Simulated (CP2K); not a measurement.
The C K edge of fluoroethylene carbonate was computed by TDDFT (CP2K XAS_TDP, aug-cc-pVDZ, TDA) at these levels: PBE0, PBEh(45%) and PBEh(45%) + GW2X. The first three lines of C2 (bonded to C, F, O and H) with a strength over 0.0015, energy in eV and strength:

```
run           first          second           third
  1  287.11 (0.068)  287.73 (0.042)  288.36 (0.018)
  2  281.43 (0.023)  281.67 (0.025)  281.89 (0.007)
  3  293.71 (0.067)  294.33 (0.041)  294.97 (0.018)
```

Q: Which run is which?

Run 1: PBEh(45%) (45 % exact exchange). Run 2: PBE0 (25 % exact exchange). Run 3: PBEh(45%) + GW2X (45 % exact exchange). Self-interaction lifts the core level, so the uncorrected lines rise with the share of exact exchange. The GW2X run keeps the spacings of its parent: 0.62 eV between the first two lines in run 3, 0.62 eV in run 1. Its shift is +6.60 eV, since the Kohn–Sham level at this share of exchange lies that far above the quasiparticle level.

Run times and hardware (CP2K, core-level spectrum, C3H3FO3, 10 atoms, basis aug-cc-pVDZ), all on 2 threads of Arm Neoverse V1, shared host:

| level | runs | wall time |
| --- | --- | --- |
| PBEh(45%), all-electron | 2 | 36 to 85 s each |
| PBE0, all-electron | 1 | 83 s |

[Banner, clock and machine lines of the logs are left out without a mark of their own.]

[Logs are printed without paths, hosts, clocks, repeated set-up lines and the standing remarks that a program may print on its own settings, such as how far it seeks lower states.]

[Hosts, paths, dates, database ids (printed as entryN), source tags and the programs' standing remarks are cut or masked in the printed files.]
